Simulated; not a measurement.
**hBN bilayer (AA') in a perpendicular field**

Aim: how the hBN bilayer (AA') screens a field along its normal, and what the field does to its bands. A positive field points along +c.

Main program and level: unnamed code; plane-wave DFT, PBE-D3(BJ), built-in PAW.

This is a report of a sequence of runs, with most program output left out.

**1. The starting structure**

The cell holds 4 atoms: 2 N and 2 B. Cell: a = 2.512 Å, b = 2.512 Å, c = 37.400 Å, α = 90.0°, β = 90.0°, γ = 120.0°. Regions: layer 1: hBN, 2 atoms (1 N and 1 B); layer 2: hBN, 2 atoms (1 N and 1 B). Vacuum lies along c.

**2. Relaxing the slab**

The starting cell is a guess, so the in-plane lattice and the atoms are relaxed first, with the slab cut off from its images along the normal.

File input.yaml:

```yaml
crystal:
  lattice:
    - [2.512, 0.0, 0.0]
    - [-1.256, 2.1754558143, 0.0]
    - [0.0, 0.0, 37.3999999994]
  atoms:
    - { symbol: "N", position: [0.6666666667, 0.3333333333, 0.4572192513] }
    - { symbol: B, position: [0.3333333333, 0.6666666667, 0.4572192513] }
    - { symbol: "N", position: [0.3333333333, 0.6666666667, 0.5427807487] }
    - { symbol: B, position: [0.6666666667, 0.3333333333, 0.5427807487] }
  periodic: [true, true, false]
kpoints:
  mp_grid: { grid: [18, 18, 1] }
hamiltonian:
  xc: pbe
  dispersion: d3bj
scf:
  occupations: { method: fermi_dirac, width: 0.05 }
  convergence: { dr2_threshold: 1.0e-09 }
relax:
  f_tol: 0.004
  max_steps: 90
  cell: {}
output:
  write_potential: true
  write_density: true
  volumetric_format: npy
```

On the command line:

```console
dft run input.yaml --threads 2 --pin off --max-ram 4096MiB --backend cpu --events-out ev --progress --plain --runs-dir out
```

Run time: 35 s. Hardware: 2 threads of Arm Neoverse N1, shared host; peak memory 0.46 GiB.

Relaxation path:

```csv
step,energy less that of the first step (eV),largest force component (eV/Å),volume (Å³)
1,0.0000,0.0601,204.38
2,0.0004,0.0531,203.96
3,0.0043,0.1087,201.37
4,-0.0024,0.0241,203.85
5,-0.0049,0.0072,203.70
6,-0.0051,0.0022,203.71
7*,-0.0047,0.0022,203.71
```

Relaxation steps marked * repeat the geometry before them on a plane-wave basis chosen anew for their cell, so energy and pressure can jump there. Relaxation steps 2, 3 were tried and not accepted.

Forces are held to the 12 operations that the run works with; a distortion that breaks them can't arise in this run.

```csv
cell as run,before,after,change
a (Å),2.512,2.508,-0.2 %
b (Å),2.512,2.508,-0.2 %
```

The atoms that moved most (Å, along periodic axes as changes of fractional coordinates times the final cell, across vacuum about the mean position):

```csv
atom,dx,dy,dz,length
N3,0.000,0.000,0.074,0.074
N1,0.000,0.000,-0.074,0.074
B2,0.000,0.000,-0.072,0.072
B4,0.000,0.000,0.072,0.072
```

Final coordinates:

```xyz
4
Lattice="2.5079 0.0000 0.0000 -1.2539 2.1719 0.0000 0.0000 0.0000 37.4000" Properties=species:S:1:pos:R:3
N     1.2539    0.7240   17.0260
B     0.0000    1.4479   17.0275
N     0.0000    1.4479   20.3740
B     1.2539    0.7240   20.3725
```

Numbers from this step:

* gap on the k-mesh: 4.507 eV

The lattice constant a goes from 2.512 to 2.508 Å.

**3. Single point, field 0, start network**

A sawtooth potential applies the field, turning back in the middle of the vacuum. With the dipole correction the typed value is the field outside the slab. The induced dipole is small, so the SCF threshold is tight.

The cell differs from the one that the last finished run ended in (c 37.400 → 21.348 Å).

File input.yaml:

```yaml
crystal:
  lattice:
    - [2.5078642818, 0.0, 0.0]
    - [-1.2539321409, 2.1718741773, 0.0]
    - [0.0, 0.0, 21.3479591703]
  atoms:
    - { symbol: "N", position: [0.6666666667, 0.3333333333, 0.4215859665] }
    - { symbol: B, position: [0.3333333333, 0.6666666667, 0.421655346] }
    - { symbol: "N", position: [0.3333333333, 0.6666666667, 0.5784140335] }
    - { symbol: B, position: [0.6666666667, 0.3333333333, 0.578344654] }
kpoints:
  mp_grid: { grid: [24, 24, 1] }
  band_path:
    path: [[0, 0, 0], [0.5, 0, 0], [0.33333333, 0.33333333, 0], [0, 0, 0]]
    npoints: 16
hamiltonian:
  xc: pbe
  dispersion: d3bj
scf:
  occupations: { method: fermi_dirac, width: 0.02585 }
  convergence: { dr2_threshold: 1.0e-10 }
efield:
  axis: 3
  dipole_correction: true
  ramp_position: 0.97
  ramp_width: 0.06
  amplitude: 0
output:
  dos: { projected: true, e_range: [-6, 5] }
  write_potential: true
  write_density: true
  volumetric_format: npy
  elf: true
```

Elapsed: 16 s, on 2 threads; peak memory 0.42 GiB.

This step gave:

- gap on the k-mesh: 4.494 eV
- dipole along the normal: -3.45e-7 e·Å
- gap along the path: 4.481 eV
- smallest direct gap along the path: 4.676 eV
- ionisation energy, upper face: 5.841 eV
- electron affinity, upper face: 1.360 eV
- gap, the smaller of path and mesh: 4.481 eV

Running mean over a fixed 2.5 Å (it still follows the layers) of the planar mean; the ramp of the sawtooth is left out. Table of electron's electrostatic potential energy less the Fermi level by z:

```csv
z (Å),electron's electrostatic potential energy less the Fermi level (eV)
3.0,3.59
3.5,3.59
4.0,3.59
4.5,3.59
5.0,3.59
5.5,3.59
6.0,3.57
6.5,3.48
7.0,2.97
7.5,0.156
8.0,-5.27
8.5,-7.89
9.0,-8.30
9.5,-7.95
10.0,-5.47
10.5,-0.933
11.0,-2.11
11.5,-6.62
12.0,-8.16
12.5,-8.26
13.0,-7.49
13.5,-3.68
14.0,1.45
14.5,3.22
15.0,3.53
15.5,3.58
16.0,3.59
16.5,3.59
17.0,3.59
17.5,3.59
18.0,3.59
```

The density of states has structure finer than the step of the table below, so its rows give means over 0.25 eV, whole bins alone (the curve runs from -6 to 4.23 eV). Peaks (eV: height): -5.830: 2.42, -5.500: 2.31, -5.170: 2.27, 2.440: 4.13, 2.930: 2.52.

The density of states by energy, zero at the Fermi level of the run, which the smearing sets inside the gap; means over each step:

```csv
energy (eV),density of states (states/eV a cell)
-5.75,1.98
-5.50,1.57
-5.25,1.61
-5.00,1.56
-4.75,1.46
-4.50,1.43
-4.25,1.43
-4.00,1.45
-3.75,1.50
-3.50,1.24
-3.25,1.13
-3.00,1.27
-2.75,1.000
-2.50,0.747
-2.25,0.258
-2.00,0
-1.75,0
-1.50,0
-1.25,0
-1.00,0
-0.75,0
-0.50,0
-0.25,0
0.00,0
0.25,0
0.50,0
0.75,0
1.00,0
1.25,0
1.50,0
1.75,0
2.00,0
2.25,0.306
2.50,1.53
2.75,1.34
3.00,1.80
3.25,1.45
3.50,1.29
3.75,1.34
4.00,1.38
```

Projected DOS per atom over height of the atomic layer and energy from the Fermi level. Layers: BN BN from below.

Ten even steps from '_' (0.000 states/eV) to '@' (0.435 states/eV), each cell a mean:
```
====
++++
####
####
....
____
____
____
____
____
____
____
____
____
====
****
####
%%%%
%%%%
%%%%
%%%%
@@@@
```
Columns: height of the atomic layer (Å) from 9.00 to 12.3; rows upwards: energy from the Fermi level (eV) from -5.96 to 4.21.

Electronic bands along the path, in eV, zero at the Fermi level of the run, which the smearing sets inside the gap:

```csv
point,band 5,band 6,band 7,band 8,band 9,band 10,band 11,band 12
Γ,-3.59,-3.59,-3.58,-3.58,2.56,3.05,3.70,4.65
halfway,-6.37,-5.45,-5.21,-5.18,4.49,4.84,5.65,6.09
M,-6.39,-6.36,-3.41,-2.92,2.23,2.89,7.38,7.61
halfway,-7.74,-7.70,-3.01,-2.60,2.37,2.84,9.17,9.60
K,-9.41,-9.41,-2.27,-2.27,2.45,2.45,9.20,10.99
halfway,-6.18,-6.15,-5.86,-4.98,5.15,5.25,5.83,6.36
Γ,-3.59,-3.59,-3.58,-3.58,2.56,3.05,3.70,4.65
```

ELF in the ca plane at fractional y = 0.333, with atoms of N and B within 0.2 Å of it. It is the smooth field of the valence electrons, not physical close to the nuclei.

Ten even steps from '0' (0.00) to '9' (0.81), each cell a mean:
```
00000000000000000136999984002578763100000000
00000000000000000258975896102332243100000000
00000000000000000258951796102310032100000000
00000000000000000247987995102444453100000000
00000000000000000136899974003688863100000000
00000000000000000013567641003688864100000000
00000000000000000002344431003688864100000000
00000000000000000013678752003689864100000000
```
Columns run along c (16.0 Å, from fractional 0.05 to 0.80 of the cell), rows up along a (2.5 Å). Atoms in or near the plane, at fractional coordinates: N at (0.42, 0.67), B at (0.58, 0.67).

Electrostatic potential energy in the ca plane at fractional y = 0.333, with atoms of N and B within 0.2 Å of it. With pseudopotentials it is smooth inside the atoms' cores, unlike the true potential.

Ten even steps from '0' (-45 eV) to '9' (3 eV), each cell a mean:
```
99999999999999999999853699999853589999999999
99999999999999999999710289999710169999999999
99999999999999999999600179999600068999999999
99999999999999999999710389999720279999999999
99999999999999999999864799999865689999999999
99999999999999999999877899999987799999999999
99999999999999999999876799999987899999999999
99999999999999999999877899999987899999999999
```
Columns run along c (16.0 Å, from fractional 0.05 to 0.80 of the cell; values clipped at the 3rd and 97th percentile), rows up along a (2.5 Å). Atoms in or near the plane, at fractional coordinates: N at (0.42, 0.67), B at (0.58, 0.67).

Valence density in the ca plane at fractional y = 0.333, with atoms of N and B within 0.2 Å of it. It is the smooth field of the valence electrons, not physical close to the nuclei.

Ten steps, logarithmic in the rise over the least value, from '0' (0.0 e/Å³) to '9' (3.6 e/Å³), each cell a mean:
```
00000000000000000013688753112467643100000000
00000000000000000024799863112466643100000000
00000000000000000024799963112455543100000000
00000000000000000024799863112466643100000000
00000000000000000013578753112467643100000000
00000000000000000012466542112467643100000000
00000000000000000012456532112467643100000000
00000000000000000013466642112467643100000000
```
Columns run along c (16.0 Å, from fractional 0.05 to 0.80 of the cell), rows up along a (2.5 Å). Atoms in or near the plane, at fractional coordinates: N at (0.42, 0.67), B at (0.58, 0.67).

The gap is 4.48 eV, with the valence edge 5.84 eV and the conduction edge 1.36 eV under the upper vacuum level.

**4. Atoms held, field 0.05 V/Å**

Edit input.yaml of step 3 so:

```diff
@@ -26,5 +26,4 @@
   ramp_width: 0.06
-  amplitude: 0
+  amplitude: 0.05
 output:
-  dos: { projected: true, e_range: [-6, 5] }
   write_potential: true
@@ -32,2 +31 @@
   volumetric_format: npy
-  elf: true
```

It took 17 s on 2 threads; peak memory 0.4 GiB; 33 s of CPU time.

The dipole is 0.00626 e·Å, and the gap 4.469 eV.

**5. Atoms held, field -0.05 V/Å**

Edit input.yaml of step 4 so:

```diff
@@ -26,3 +26,3 @@
   ramp_width: 0.06
-  amplitude: 0.05
+  amplitude: -0.05
 output:
```

Wall time 17 s (2 threads); peak memory 0.4 GiB; 33 s of CPU time.

The dipole is -0.00626 e·Å, and the gap 4.469 eV.

**6. Single point, field 0.1 V/Å**

Edit input.yaml of step 5 so:

```diff
@@ -24,5 +24,5 @@
   dipole_correction: true
-  ramp_position: 0.97
-  ramp_width: 0.06
-  amplitude: -0.05
+  ramp_position: 0.9315
+  ramp_width: 0.1369
+  amplitude: 0.1
 output:
```

It took 18 s on 2 threads; peak memory 0.41 GiB.

The dipole is 0.0125 e·Å, and the gap 4.438 eV.

**7. Single point, field -0.1 V/Å**

Edit input.yaml of step 6 so:

```diff
@@ -26,3 +26,3 @@
   ramp_width: 0.1369
-  amplitude: 0.1
+  amplitude: -0.1
 output:
```

Elapsed: 17 s, on 2 threads; peak memory 0.4 GiB.

The dipole is -0.0125 e·Å, and the gap 4.438 eV.

**8. Single point, field 0.2 V/Å**

Edit input.yaml of step 7 so:

```diff
@@ -26,3 +26,3 @@
   ramp_width: 0.1369
-  amplitude: -0.1
+  amplitude: 0.2
 output:
```

Elapsed: 17 s, on 2 threads; peak memory 0.4 GiB; 33 s of CPU time.

The dipole is 0.0251 e·Å, and the gap 4.357 eV.

**9. Atoms held, field -0.2 V/Å**

Edit input.yaml of step 8 so:

```diff
@@ -26,3 +26,3 @@
   ramp_width: 0.1369
-  amplitude: 0.2
+  amplitude: -0.2
 output:
```

The job ended after 17 s (2 threads; peak memory 0.4 GiB; 33 s of CPU time).

The dipole is -0.0251 e·Å, and the gap 4.357 eV.

**10. Atoms held, field 0.3 V/Å**

Edit input.yaml of step 9 so:

```diff
@@ -24,5 +24,5 @@
   dipole_correction: true
-  ramp_position: 0.9315
-  ramp_width: 0.1369
-  amplitude: -0.2
+  ramp_position: 0.9282
+  ramp_width: 0.1436
+  amplitude: 0.3
 output:
```

Wall time 18 s (2 threads); peak memory 0.4 GiB; 35 s of CPU time.

The dipole is 0.0376 e·Å, and the gap 4.054 eV.

**11. Single point, field -0.3 V/Å**

Edit input.yaml of step 10 so:

```diff
@@ -26,3 +26,3 @@
   ramp_width: 0.1436
-  amplitude: 0.3
+  amplitude: -0.3
 output:
```

It took 18 s on 2 threads; peak memory 0.4 GiB.

The dipole is -0.0376 e·Å, and the gap 4.054 eV.

**12. Atoms held, field 0.4 V/Å**

Edit input.yaml of step 11 so:

```diff
@@ -24,5 +24,5 @@
   dipole_correction: true
-  ramp_position: 0.9282
-  ramp_width: 0.1436
-  amplitude: -0.3
+  ramp_position: 0.8847
+  ramp_width: 0.2306
+  amplitude: 0.4
 output:
```

The job ended after 18 s (2 threads; peak memory 0.4 GiB; 35 s of CPU time).

The dipole is 0.0501 e·Å, and the gap 3.724 eV.

**13. Atoms held, field -0.4 V/Å**

Edit input.yaml of step 12 so:

```diff
@@ -26,3 +26,3 @@
   ramp_width: 0.2306
-  amplitude: 0.4
+  amplitude: -0.4
 output:
```

Run time: 18 s. Hardware: 2 threads; peak memory 0.4 GiB; 35 s of CPU time.

The dipole is -0.0501 e·Å, and the gap 3.724 eV.

**14. Response, atoms held**

This step: plane-wave DFT, PBE-D3(BJ), built-in PAW; response to a field along the normal, atoms held.

The dipoles give the slope, and the difference of two potentials shows where the field is screened.

This step gave:

```
equivalent conductor thickness p/(ε₀AE) : 4.161 Å
distance between the outer atoms        : 3.348 Å
```

The dipole of the cell by applied field:

```csv
applied field (V/Å),dipole of the cell (e·Å)
-0.400,-0.0501
-0.300,-0.0376
-0.200,-0.0251
-0.100,-0.0125
-0.050,-0.00626
0.000,-3.4e-7
0.050,0.00626
0.100,0.0125
0.200,0.0251
0.300,0.0376
0.400,0.0501
```

Local field over the applied field, running mean. From the potentials at -0.05 and 0.05 V/Å; running mean over 2.8 Å. Table of local field over applied field by z:

```csv
z (Å),local field over applied field
4.00,1.000
4.30,1.000
4.74,0.999
5.04,0.998
5.49,0.993
5.78,0.985
6.23,0.958
6.52,0.921
6.82,0.861
7.26,0.734
7.56,0.642
8.01,0.505
8.30,0.423
8.75,0.344
9.04,0.326
9.34,0.332
9.78,0.377
10.08,0.411
10.53,0.428
10.82,0.428
11.27,0.411
11.56,0.377
12.01,0.332
12.30,0.326
12.60,0.344
13.05,0.423
13.34,0.505
13.79,0.642
14.08,0.734
14.53,0.861
14.82,0.921
15.12,0.958
15.57,0.985
15.86,0.993
16.31,0.998
16.60,0.999
17.05,1.000
17.35,1.000
```

The induced electron density oscillates, so the rows of the table below give means over windows of 0.5 Å about each position, cut where the curve ends. Its maxima inside the range that stand out by 2 % of the span (Å: e/Å³ per V/Å): 8.15: 0.00434, 9.19: 6.9e-4, 11.56: 0.00392, 12.45: 6.3e-4. Its minima: 8.89: -6.3e-4, 9.78: -0.00392, 12.16: -6.9e-4, 13.19: -0.00434.

Electrons, planar mean, per unit field. Induced electron density against z; means over each step:

```csv
z (Å),induced electron density (e/Å³ per V/Å)
4.5,1.2e-6
5.0,5.2e-6
5.5,2.1e-5
6.0,8.3e-5
6.5,2.9e-4
7.0,9.0e-4
7.5,0.00238
8.0,0.00402
8.5,0.00206
9.0,-3.4e-5
9.5,-0.00192
10.0,-0.00348
10.5,-0.00103
11.0,0.00192
11.5,0.00362
12.0,7.8e-4
12.5,4.4e-5
13.0,-0.00323
13.5,-0.00368
14.0,-0.00183
14.5,-6.5e-4
15.0,-2.0e-4
15.5,-5.5e-5
16.0,-1.4e-5
16.5,-3.4e-6
17.0,-7.5e-7
```

The smaller of the gaps on the path and on the k-mesh, counted as 0 under 0.03 eV; in a wide-gap layer a fall can come from a state in the tilted vacuum. The gap by applied field:

```csv
applied field (V/Å),gap (eV)
-0.400,3.72
-0.300,4.05
-0.200,4.36
-0.100,4.44
-0.050,4.47
0.000,4.48
0.050,4.47
0.100,4.44
0.200,4.36
0.300,4.05
0.400,3.72
```

By hand: between -0.05 and 0.05 V/Å the dipole changes by 0.01252 e·Å, a slope of 0.1252 e·Å²/V. A perfect conductor of thickness t has p = ε₀AEt, so t = 180.95 × 0.1252 / 5.447 = 4.16 Å (e/ε₀ = 180.95 V·Å, A in Å²).

The induced dipole is that of a conductor 4.16 Å thick.

**15. Outcome**

| Item | Value |
| --- | --- |
| gap without field | 4.48 eV |
| ionisation energy, upper face | 5.84 eV |
| electron affinity, upper face | 1.36 eV |
| equivalent conductor thickness, atoms held | 4.16 Å |

What this shows: The induced dipole equals that of a perfect conductor 4.16 Å thick, while the outer atoms lie 3.35 Å apart; an out-of-plane ε follows only once a thickness t is chosen, by 1 − 1/ε = 4.16 Å / t. The gap goes from 4.48 eV to 3.72 eV at -0.4 V/Å. In a field the lowest empty level of a wide-gap layer can be a state in the vacuum, whose place depends on the cell. With the field reversed the gap is 3.72 eV at 0.4 V/Å. Semilocal functionals give gaps that are too small, and excitons are not included.

[Logs are printed without paths, hosts, clocks, repeated set-up lines and the standing remarks that a program may print on its own settings, such as how far it seeks lower states.]

[Hosts, paths, dates, database ids (printed as entryN), source tags and the programs' standing remarks are cut or masked in the printed files.]

[Maps of the electrostatic potential energy from the program leave out the sawtooth potential of an applied field or a dipole correction, so their vacuum need not be flat; planar profiles and work functions include it.]
